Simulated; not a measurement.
# PtSe2 (model cell, started as rutile): a soft mode frozen in, part 2 of 3

Aim: this structure of PtSe2 (model cell, started as rutile) is to be tested for unstable modes, and one is followed downhill.

DFT LDA, scalar-relativistic, plane waves, PAW.

So far, highest frequency on the path or at a solved wavevector (cm⁻¹): step 2 (phonons on a q mesh) 254. Also lowest frequency on the path (cm⁻¹): step 2 -110.

The structure was built from a prototype and need not be the compound's stable phase.

**4. The mode frozen in, largest atomic shift 0.32 Å**

The atoms are moved along the unstable eigenvector, the largest shift by 0.32 Å, with the cell fixed.

input.yaml reads:

```yaml
crystal:
  lattice:
    - [0.0, 0.0, 3.963005764]
    - [5.6340289577, 0.0, 0.0]
    - [0.0, 11.2680579154, 0.0]
  atoms:
    - { symbol: Pt, position: [0.0, -0.0158986487, -0.0071268037] }
    - { symbol: Pt, position: [0.0, 0.0158986487, 0.5071268037] }
    - { symbol: Pt, position: [0.5, 0.4841013513, 0.2571268037] }
    - { symbol: Pt, position: [0.5, 0.5158986487, 0.7428731963] }
    - { symbol: Se, position: [0.0, 0.3482293531, 0.133991439] }
    - { symbol: Se, position: [0.0, 0.2715134949, 0.675879985] }
    - { symbol: Se, position: [0.0, 0.7220258486, 0.3299232546] }
    - { symbol: Se, position: [0.0, 0.6582313035, 0.8602053214] }
    - { symbol: Se, position: [0.5, 0.8482293531, 0.116008561] }
    - { symbol: Se, position: [0.5, 0.7715134949, 0.574120015] }
    - { symbol: Se, position: [0.5, 0.1582313035, 0.3897946786] }
    - { symbol: Se, position: [0.5, 0.2220258486, 0.9200767454] }
kpoints:
  mp_grid: { grid: [10, 6, 4] }
hamiltonian:
  xc: lda
scf:
  occupations: { method: methfessel_paxton, width: 0.2 }
output:
  forces: true
  stress: true
  eigenvalues: true
  write_density: true
  write_potential: true
  elf: true
  volumetric_format: npy
```

Run with:

```bash
$ dft run input.yaml --threads 8 --pin off --max-ram 14336MiB --backend cpu --events-out ev --progress --plain --runs-dir out
```

Numbers of over 12 decimals in the logs are rounded to 6 here.

The log of the run:

```text
[...]
Crystal: 12 atoms, lattice volume = 251.590 Å³
Basis set: ecut = 420 eV, 4919 PW (Γ)
Bands: 120, of which v1, the nominal top of the filled ones, is band 100 counted from 1 (99 counted from 0)
Symmetry: 4 space group operations
[...]
k-points: 72 of 240 (time reversal used)
[...]
k-point 0: bands = [... 96 lower, 11.3999, 11.4718, 12.1589, 12.2223, 12.3155, 13.2772, 13.5211, 13.8888, ... 16 higher]
  k-point 1: bands = [... 96 lower, 11.3207, 11.4343, 11.8475, 12.0661, 12.4313, 13.2825, 13.4664, 13.8712, ... 16 higher]
  k-point 2: bands = [... 96 lower, 11.3690, 11.4749, 11.5676, 11.8596, 12.5646, 13.2902, 13.2923, 13.7778, ... 16 higher]
  k-point 71: bands = [... 96 lower, 11.1868, 11.1868, 11.3869, 11.3869, 11.9933, 11.9933, 12.3487, 12.3487, ... 16 higher]
[key lines of the parts left out:]
SCF converged after 7 iterations
Free energy (F): -92047.617184 eV
Fermi energy:    11.860526 eV
P = ⅓ Tr σ = -1.7790 GPa (-17.790 kbar)
```

It took 71 s on 8 threads of Arm Neoverse N1, shared host; peak memory 2.2 GiB.

Numbers from this step:

| Quantity | Value |
| --- | --- |
| pressure | -1.779 GPa |
| energy from the undistorted cell | -57.34 meV/atom |

The energy, extrapolated to zero smearing, is -57.34 meV/atom against the undistorted cell.

The run ends at a pressure of -1.78 GPa, with forces up to 0.83 eV/Å.

**5. Energy along the mode, all amplitudes (two of the runs are shown above)**

An imaginary frequency means negative curvature, so the energy should fall and then rise again as anharmonic terms take over.

This step gave:

| Quantity | Value |
| --- | --- |
| depth at the lowest point sampled | 57.34 meV/atom |
| largest atomic shift at that point | 0.32 Å |

Table of energy from the parent by largest atomic shift:

```tsv
largest atomic shift (Å)	energy from the parent (meV/atom)
0.000	0
0.040	-2.09
0.080	-7.92
0.140	-21.6
0.220	-42.4
0.320	-57.3
0.450	-34.0
0.600	67.9
```

Displacement at unit largest shift by atom:

```tsv
atom	x (Å)	y (Å)	z (Å)	size
Pt1	-0.28	-0.25	0.00	0.38
Pt2	0.28	0.25	0.00	0.38
Pt3	-0.28	0.25	0.00	0.38
Pt4	0.28	-0.25	0.00	0.38
Se5	0.68	-0.74	0.00	1.00
Se6	-0.68	0.74	0.00	1.00
Se7	0.56	-0.53	0.00	0.77
Se8	-0.56	0.53	0.00	0.77
Se9	0.68	0.74	0.00	1.00
Se10	-0.68	-0.74	0.00	1.00
Se11	-0.56	-0.53	0.00	0.77
Se12	0.56	0.53	0.00	0.77
```

The lowest of the steps tried is at 0.32 Å, 57.3 meV/atom below the parent; the bottom of the well need not coincide with a step.

**6. Relaxation from the frozen mode**

Starting from the lowest point found, all atoms and the cell are let go, so that strain and other modes of the same symmetry can join in.

input.yaml, as its differences from that of step 4:

```diff
@@ -28,5 +28,6 @@
   eigenvalues: true
-  write_density: true
-  write_potential: true
-  elf: true
-  volumetric_format: npy
+relax:
+  adjacent_minimum: "off"
+  f_tol: 0.002
+  max_steps: 120
+  cell: { stress_tol: 0.03 }
```

The log of the run:

```text
[...]
Crystal: 12 atoms, lattice volume = 251.590 Å³
Basis set: ecut = 420 eV, 4919 PW (Γ)
Bands: 120, of which v1, the nominal top of the filled ones, is band 100 counted from 1 (99 counted from 0)
Symmetry: 4 space group operations
[...]
k-points: 72 of 240 (time reversal used)
[...]
SCF iter   1: F=—  HF=-92047.632654 eV  |F-HF|=—  |Δ(HF+E_count)|=         —  Δρ=6.49e-3  dr2=6.19e-2  ethr=1.77e-3  ⟨swp⟩=5.2  Hψ=29072  notcnv=0  defer=29
[...]
SCF iter   7: F=-92047.617184 eV  HF=-92047.617184 eV  |F-HF|=2.26e-8  |Δ(HF+E_count)|=   8.54e-8  S|Δr|=    0.00e0  Δρ=3.47e-6  dr2=3.48e-8  ethr=5.00e-11  ⟨swp⟩=9.0  Hψ=37187  notcnv=0
SCF 1 converged in 7 iterations: F = -92047.617184 eV  dr2 = 3.48e-8
[...]
relax step   1: F+E_penalty+E_count = -92047.61718445 eV  Δ(F+E_penalty+E_count) = +0.000e0 eV  max|allowed force component| = 6.089e-1 eV/Å  Δτ_max = 0.0000 Å  P = -1.779 GPa  Ω = 251.590 Å³  (7 SCF iters, dr2 threshold 1.00e-7 eV, accepted)
Crystal: 12 atoms, lattice volume = 240.574 Å³
Basis set: ecut = 420 eV, 4747 PW (Γ)
[...]
SCF iter   7: F=-92047.760349 eV  HF=-92047.760349 eV  |F-HF|=4.40e-8  |Δ(HF+E_count)|=   3.17e-7  S|Δr|=    0.00e0  Δρ=5.47e-6  dr2=7.28e-8  ethr=6.00e-10  ⟨swp⟩=5.0  Hψ=33795  notcnv=0
SCF 2 converged in 7 iterations: F = -92047.760349 eV  dr2 = 7.28e-8
[...]
relax step   2: F+E_penalty+E_count = -92047.76034858 eV  Δ(F+E_penalty+E_count) = -1.432e-1 eV  max|allowed force component| = 4.071e-1 eV/Å  Δτ_max = 0.1948 Å  P = +2.817 GPa  Ω = 240.574 Å³  energy of the carried Pulay correction = +2.495e-3 eV  (7 SCF iters, dr2 threshold 1.20e-6 eV, accepted)
Crystal: 12 atoms, lattice volume = 246.567 Å³
Basis set: ecut = 420 eV, 4811 PW (Γ)
[...]
SCF iter   6: F=-92047.857063 eV  HF=-92047.857063 eV  |F-HF|=8.37e-8  |Δ(HF+E_count)|=   1.45e-7  S|Δr|=    0.00e0  Δρ=9.84e-6  dr2=2.52e-7  ethr=6.00e-10  ⟨swp⟩=6.2  Hψ=37882  notcnv=0
SCF 3 converged in 6 iterations: F = -92047.857063 eV  dr2 = 2.52e-7
[...]
relax step   3: F+E_penalty+E_count = -92047.85706293 eV  Δ(F+E_penalty+E_count) = -9.671e-2 eV  max|allowed force component| = 1.653e-1 eV/Å  Δτ_max = 0.0790 Å  P = -0.016 GPa  Ω = 246.567 Å³  energy of the carried Pulay correction = +1.124e-3 eV  (6 SCF iters, dr2 threshold 1.20e-6 eV, accepted)
[... from here on, the SCF cycles and remarks between the steps are left out ...]
relax step   4: F+E_penalty+E_count = -92047.89578968 eV  Δ(F+E_penalty+E_count) = -3.873e-2 eV  max|allowed force component| = 1.663e-1 eV/Å  Δτ_max = 0.1276 Å  P = -0.432 GPa  Ω = 245.840 Å³  energy of the carried Pulay correction = +1.289e-3 eV  (6 SCF iters, dr2 threshold 1.20e-6 eV, accepted)
relax step   5: F+E_penalty+E_count = -92047.96156320 eV  Δ(F+E_penalty+E_count) = -6.577e-2 eV  max|allowed force component| = 3.946e-1 eV/Å  Δτ_max = 0.1355 Å  P = -0.354 GPa  Ω = 243.988 Å³  energy of the carried Pulay correction = +1.710e-3 eV  (6 SCF iters, dr2 threshold 1.20e-6 eV, accepted)
relax step   6: F+E_penalty+E_count = -92048.09937650 eV  Δ(F+E_penalty+E_count) = -1.378e-1 eV  max|allowed force component| = 5.100e-1 eV/Å  Δτ_max = 0.1915 Å  P = -0.032 GPa  Ω = 241.496 Å³  energy of the carried Pulay correction = +2.282e-3 eV  (6 SCF iters, dr2 threshold 1.20e-6 eV, accepted)
relax step   7: F+E_penalty+E_count = -92048.17093636 eV  Δ(F+E_penalty+E_count) = -7.156e-2 eV  max|allowed force component| = 2.972e-1 eV/Å  Δτ_max = 0.1946 Å  P = +0.420 GPa  Ω = 240.273 Å³  energy of the carried Pulay correction = +2.565e-3 eV  (7 SCF iters, dr2 threshold 1.20e-6 eV, accepted)
relax step   8: F+E_penalty+E_count = -92048.20741277 eV  Δ(F+E_penalty+E_count) = -3.648e-2 eV  max|allowed force component| = 6.913e-1 eV/Å  Δτ_max = 0.1944 Å  P = +0.026 GPa  Ω = 242.503 Å³  energy of the carried Pulay correction = +2.050e-3 eV  (7 SCF iters, dr2 threshold 1.20e-6 eV, accepted)
relax step   9: F+E_penalty+E_count = -92048.30919287 eV  Δ(F+E_penalty+E_count) = -1.018e-1 eV  max|allowed force component| = 2.749e-1 eV/Å  Δτ_max = 0.1330 Å  P = +0.065 GPa  Ω = 242.181 Å³  energy of the carried Pulay correction = +2.124e-3 eV  (7 SCF iters, dr2 threshold 1.20e-6 eV, accepted)
relax step  10: F+E_penalty+E_count = -92048.32931012 eV  Δ(F+E_penalty+E_count) = -2.012e-2 eV  max|allowed force component| = 8.479e-2 eV/Å  Δτ_max = 0.0538 Å  P = -0.004 GPa  Ω = 242.182 Å³  energy of the carried Pulay correction = +2.124e-3 eV  (6 SCF iters, dr2 threshold 1.20e-6 eV, accepted)
relax step  11: F+E_penalty+E_count = -92048.33234569 eV  Δ(F+E_penalty+E_count) = -3.036e-3 eV  max|allowed force component| = 3.875e-2 eV/Å  Δτ_max = 0.0126 Å  P = -0.096 GPa  Ω = 242.344 Å³  energy of the carried Pulay correction = +2.087e-3 eV  (6 SCF iters, dr2 threshold 4.49e-7 eV, accepted)
relax step  12: F+E_penalty+E_count = -92048.33340360 eV  Δ(F+E_penalty+E_count) = -1.058e-3 eV  max|allowed force component| = 4.795e-2 eV/Å  Δτ_max = 0.0326 Å  P = -0.041 GPa  Ω = 242.326 Å³  energy of the carried Pulay correction = +2.091e-3 eV  (6 SCF iters, dr2 threshold 9.38e-8 eV, accepted)
relax step  13: F+E_penalty+E_count = -92048.33403253 eV  Δ(F+E_penalty+E_count) = -6.289e-4 eV  max|allowed force component| = 2.152e-2 eV/Å  Δτ_max = 0.0175 Å  P = +0.045 GPa  Ω = 242.073 Å³  energy of the carried Pulay correction = +2.149e-3 eV  (6 SCF iters, dr2 threshold 1.44e-7 eV, accepted)
relax step  14: F+E_penalty+E_count = -92048.33483182 eV  Δ(F+E_penalty+E_count) = -7.993e-4 eV  max|allowed force component| = 2.425e-2 eV/Å  Δτ_max = 0.0283 Å  P = +0.051 GPa  Ω = 242.035 Å³  energy of the carried Pulay correction = +2.158e-3 eV  (7 SCF iters, dr2 threshold 2.89e-8 eV, accepted)
relax step  15: F+E_penalty+E_count = -92048.33864512 eV  Δ(F+E_penalty+E_count) = -3.813e-3 eV  max|allowed force component| = 6.211e-2 eV/Å  Δτ_max = 0.0547 Å  P = +0.026 GPa  Ω = 242.016 Å³  energy of the carried Pulay correction = +2.162e-3 eV  (7 SCF iters, dr2 threshold 3.68e-8 eV, accepted)
relax step  16: F+E_penalty+E_count = -92048.40944601 eV  Δ(F+E_penalty+E_count) = -7.080e-2 eV  max|allowed force component| = 4.284e-1 eV/Å  Δτ_max = 0.2000 Å  P = -0.047 GPa  Ω = 241.534 Å³  energy of the carried Pulay correction = +2.273e-3 eV  (8 SCF iters, dr2 threshold 2.41e-7 eV, accepted)
relax step  17: F+E_penalty+E_count = -92048.59359177 eV  Δ(F+E_penalty+E_count) = -1.841e-1 eV  max|allowed force component| = 6.124e-1 eV/Å  Δτ_max = 0.1950 Å  P = -0.282 GPa  Ω = 242.025 Å³  energy of the carried Pulay correction = +2.160e-3 eV  (7 SCF iters, dr2 threshold 1.20e-6 eV, accepted)
relax step  18: F+E_penalty+E_count = -92048.74261781 eV  Δ(F+E_penalty+E_count) = -1.490e-1 eV  max|allowed force component| = 5.389e-1 eV/Å  Δτ_max = 0.1949 Å  P = -0.040 GPa  Ω = 241.390 Å³  energy of the carried Pulay correction = +2.307e-3 eV  (7 SCF iters, dr2 threshold 1.20e-6 eV, accepted)
relax step  19: F+E_penalty+E_count = -92048.84937567 eV  Δ(F+E_penalty+E_count) = -1.068e-1 eV  max|allowed force component| = 3.906e-1 eV/Å  Δτ_max = 0.1916 Å  P = +1.105 GPa  Ω = 238.700 Å³  energy of the carried Pulay correction = +2.931e-3 eV  (7 SCF iters, dr2 threshold 1.20e-6 eV, accepted)
relax step  20: F+E_penalty+E_count = -92048.94502852 eV  Δ(F+E_penalty+E_count) = -9.565e-2 eV  max|allowed force component| = 1.337e-1 eV/Å  Δτ_max = 0.0775 Å  P = -0.466 GPa  Ω = 241.812 Å³  energy of the carried Pulay correction = +2.209e-3 eV  (6 SCF iters, dr2 threshold 1.20e-6 eV, accepted)
relax step  21: F+E_penalty+E_count = -92048.97367533 eV  Δ(F+E_penalty+E_count) = -2.865e-2 eV  max|allowed force component| = 4.545e-2 eV/Å  Δτ_max = 0.0891 Å  P = +0.163 GPa  Ω = 240.491 Å³  energy of the carried Pulay correction = +2.515e-3 eV  (6 SCF iters, dr2 threshold 1.12e-6 eV, accepted)
relax step  22: F+E_penalty+E_count = -92048.97542089 eV  Δ(F+E_penalty+E_count) = -1.746e-3 eV  max|allowed force component| = 9.419e-3 eV/Å  Δτ_max = 0.0217 Å  P = -0.083 GPa  Ω = 240.741 Å³  energy of the carried Pulay correction = +2.457e-3 eV  (5 SCF iters, dr2 threshold 2.06e-7 eV, accepted)
relax step  23: F+E_penalty+E_count = -92048.97593465 eV  Δ(F+E_penalty+E_count) = -5.138e-4 eV  max|allowed force component| = 3.502e-3 eV/Å  Δτ_max = 0.0056 Å  P = +0.002 GPa  Ω = 240.638 Å³  energy of the carried Pulay correction = +2.480e-3 eV  (5 SCF iters, dr2 threshold 5.68e-8 eV, accepted)
relax step  24: F+E_penalty+E_count = -92048.97594025 eV  Δ(F+E_penalty+E_count) = -5.603e-6 eV  max|allowed force component| = 1.350e-4 eV/Å  Δτ_max = 0.0005 Å  P = +0.001 GPa  Ω = 240.646 Å³  energy of the carried Pulay correction = +2.479e-3 eV  (5 SCF iters, dr2 threshold 7.66e-10 eV, accepted)
[...]
SCF iter   6: F=-92048.973581 eV  HF=-92048.973581 eV  |F-HF|=2.91e-11  |Δ(HF+E_count)|=  2.62e-10  S|Δr|=    0.00e0  Δρ=5.91e-8  dr2=7.75e-12  ethr=1.00e-12  ⟨swp⟩=4.9  Hψ=32349  notcnv=0
SCF 25 converged in 6 iterations: F = -92048.973581 eV  dr2 = 7.75e-12
relax step  25: F+E_penalty+E_count = -92048.97358065 eV  Δ(F+E_penalty+E_count) = +2.360e-3 eV  max|allowed force component| = 2.059e-4 eV/Å  Δτ_max = 0.0000 Å  P = +0.000 GPa  Ω = 240.646 Å³  stress off target by 2.57e-3 GPa  SCF on the basis re-selected at this cell (its energy is not comparable with the rows above)  (6 SCF iters)
basis re-selected at this cell: Δ(F+E_penalty+E_count) = +2.360e-3 eV, ΔP = -0.000 GPa vs the last step (what re-selecting the basis moved, of the pressure what is left beyond the Pulay correction that the steps carried, after the strain that the cell walked since its last selection, with what the two solves' SCF thresholds leave and, on support functions, any second-order correction that the steps lacked; it is no measure of the basis error at this ecutwfc). The dense FFT grid was sized anew with the basis: this SCF ran on 27×36×80 points, the steps before it on 27×40×80, so part of this shift can come from that change (see relax.cell in the input reference). [rest of the remark cut]
SCF converged after 6 iterations
[...]
Free energy (F): -92048.973581 eV
[...]
Internal energy: -92048.984929 eV  (E = F + TS)
E sigma→0 (E₀):  -92048.976418 eV
Entropy (-TS):   0.011349 eV (0.946 meV/atom)
Fermi energy:    13.178837 eV
[...]
--- Forces (eV/Å), atoms counted from 1 ---
  atom   1  Pt    -0.00007539    -0.00001717    -0.00000000
  atom   2  Pt     0.00009032    -0.00001321    -0.00000000
  atom   3  Pt    -0.00007539     0.00001717    -0.00000000
  atom   4  Pt     0.00009032     0.00001321     0.00000000
  atom   5  Se     0.00004871    -0.00020585     0.00000000
  atom   6  Se     0.00005702    -0.00000427     0.00000000
  atom   7  Se    -0.00002613     0.00011398     0.00000000
  atom   8  Se    -0.00009464     0.00014675     0.00000000
  atom   9  Se     0.00004871     0.00020585     0.00000000
  atom  10  Se     0.00005702     0.00000427     0.00000000
  atom  11  Se    -0.00009464    -0.00014675     0.00000000
  atom  12  Se    -0.00002613    -0.00011398     0.00000000
  max |Σ_I F_I| component: 2.02e-7 eV/Å
--- Stress (GPa, compression-positive) ---
       -0.002573      -0.000000      -0.000000
       -0.000000       0.002105      -0.000000
       -0.000000      -0.000000       0.001952
  P = ⅓ Tr σ = 0.0005 GPa (0.005 kbar)
--- Band table (eV; the first three rows and the last of 72) ---
  k-point 0: bands = [... 96 lower, 12.2284, 12.2284, 12.5391, 13.0307, 13.7555, 14.5788, 14.5788, 15.0323, ... 16 higher]
  k-point 1: bands = [... 96 lower, 12.1958, 12.3565, 12.4667, 12.8463, 13.8441, 14.3281, 14.7897, 15.0115, ... 16 higher]
  k-point 2: bands = [... 96 lower, 12.3102, 12.3102, 12.5259, 12.5259, 14.0622, 14.0623, 15.0190, 15.0191, ... 16 higher]
  k-point 71: bands = [... 96 lower, 12.6228, 12.6228, 12.6228, 12.6228, 12.9188, 12.9188, 12.9188, 12.9188, ... 16 higher]
--- Relaxed structure (24 steps of the walk, 24 accepted, 1 SCFs on fresh bases) ---
  F+E_penalty+E_count = -92048.97358065 eV   max|allowed force component| = 2.059e-4 eV/Å   (the final SCF, on the basis selected at the relaxed cell)
  cell:  # Å, volume = 240.6457 Å³
    - [0.0, 0.0, 3.854647]
    - [5.342218, 0.0, 0.0]
    - [0.0, 11.686165, 0.0]
  atoms:
    - { symbol: Pt, position: [0, 2.928790773338314e-6, 2.402557556332454e-7] }
    - { symbol: Pt, position: [0, -3.409644607698125e-6, 0.500000] }
    - { symbol: Pt, position: [0.5, 0.500003, 0.250000] }
    - { symbol: Pt, position: [0.5, 0.499997, 0.750000] }
    - { symbol: Se, position: [0, 0.231532, 0.188228] }
    - { symbol: Se, position: [0, 0.231528, 0.688225] }
    - { symbol: Se, position: [0, 0.768471, 0.311773] }
    - { symbol: Se, position: [0, 0.768470, 0.811773] }
    - { symbol: Se, position: [0.5, 0.731532, 0.061772] }
    - { symbol: Se, position: [0.5, 0.731528, 0.561775] }
    - { symbol: Se, position: [0.5, 0.268470, 0.438227] }
    - { symbol: Se, position: [0.5, 0.268471, 0.938227] }
```

It took 26 min on 8 threads; peak memory 2.6 GiB; 3.5 h of CPU time.

The steps of the relaxation (22 of 25):

```tsv
step	energy less that of the first step (eV)	largest force component (eV/Å)	pressure (GPa)	volume (Å³)
1	0.0000	0.6089	-1.78	251.59
2	-0.1432	0.4071	2.82	240.57
3	-0.2399	0.1653	-0.02	246.57
4	-0.2786	0.1663	-0.43	245.84
6	-0.4822	0.5100	-0.03	241.50
7	-0.5538	0.2972	0.42	240.27
8	-0.5902	0.6913	0.03	242.50
9	-0.6920	0.2749	0.07	242.18
10	-0.7121	0.0848	0.00	242.18
11	-0.7152	0.0387	-0.10	242.34
12	-0.7162	0.0480	-0.04	242.33
14	-0.7176	0.0243	0.05	242.03
15	-0.7215	0.0621	0.03	242.02
16	-0.7923	0.4284	-0.05	241.53
17	-0.9764	0.6124	-0.28	242.02
18	-1.1254	0.5389	-0.04	241.39
19	-1.2322	0.3906	1.11	238.70
20	-1.3278	0.1337	-0.47	241.81
22	-1.3582	0.0094	-0.08	240.74
23	-1.3588	0.0035	0.00	240.64
24	-1.3588	0.0001	0.00	240.65
25*	-1.3564	0.0002	0.00	240.65
```

Relaxation steps marked * repeat the geometry before them on a plane-wave basis chosen anew for their cell, so energy and pressure can jump there. Other such steps can lie between the rows shown.

The run keeps the 4 symmetry operations that it works with, so distortions that break them were not tested.

```tsv
cell as run	before	after	change
a (Å)	3.963	3.855	-2.7 %
b (Å)	5.634	5.342	-5.2 %
c (Å)	11.268	11.686	+3.7 %
volume (Å³/atom)	20.97	20.05	-4.3 %
```

The atoms that moved most (Å, as changes of fractional coordinates times the final cell):

```tsv
atom	dx	dy	dz	length
Se9	-0.623	-0.634	0.000	0.889
Se5	-0.623	0.634	0.000	0.889
Se8	0.589	-0.566	0.000	0.817
Se11	0.589	0.566	0.000	0.817
Se7	0.248	-0.212	0.000	0.326
Se12	0.248	0.212	0.000	0.326
Se6	-0.214	0.144	0.000	0.258
Se10	-0.214	-0.144	0.000	0.258
```

The relaxed structure:

```xyz
12
Lattice="0.0000 0.0000 3.8546 5.3422 0.0000 0.0000 0.0000 11.6862 0.0000" Properties=species:S:1:pos:R:3 pbc="T T T"
Pt    0.0000    0.0000    0.0000
Pt    0.0000    5.8431    0.0000
Pt    2.6711    2.9215    1.9273
Pt    2.6711    8.7646    1.9273
Se    1.2369    2.1997    0.0000
Se    1.2369    8.0427    0.0000
Se    4.1053    3.6434    0.0000
Se    4.1053    9.4865    0.0000
Se    3.9080    0.7219    1.9273
Se    3.9080    6.5650    1.9273
Se    1.4342    5.1212    1.9273
Se    1.4342   10.9643    1.9273
```

Numbers from this step:

```
pressure        : 4.95e-4 GPa
volume per atom : 20.05 Å³
```

The distorted start has space group Pmn2_1; the relaxation ends in Pnnm.

(Continued in part 3 of 3.)

[Logs are printed without paths, hosts, clocks, repeated set-up lines and the standing remarks that a program may print on its own settings, such as how far it seeks lower states.]

[Hosts, paths, dates, database ids (printed as entryN), source tags and the programs' standing remarks are cut or masked in the printed files.]
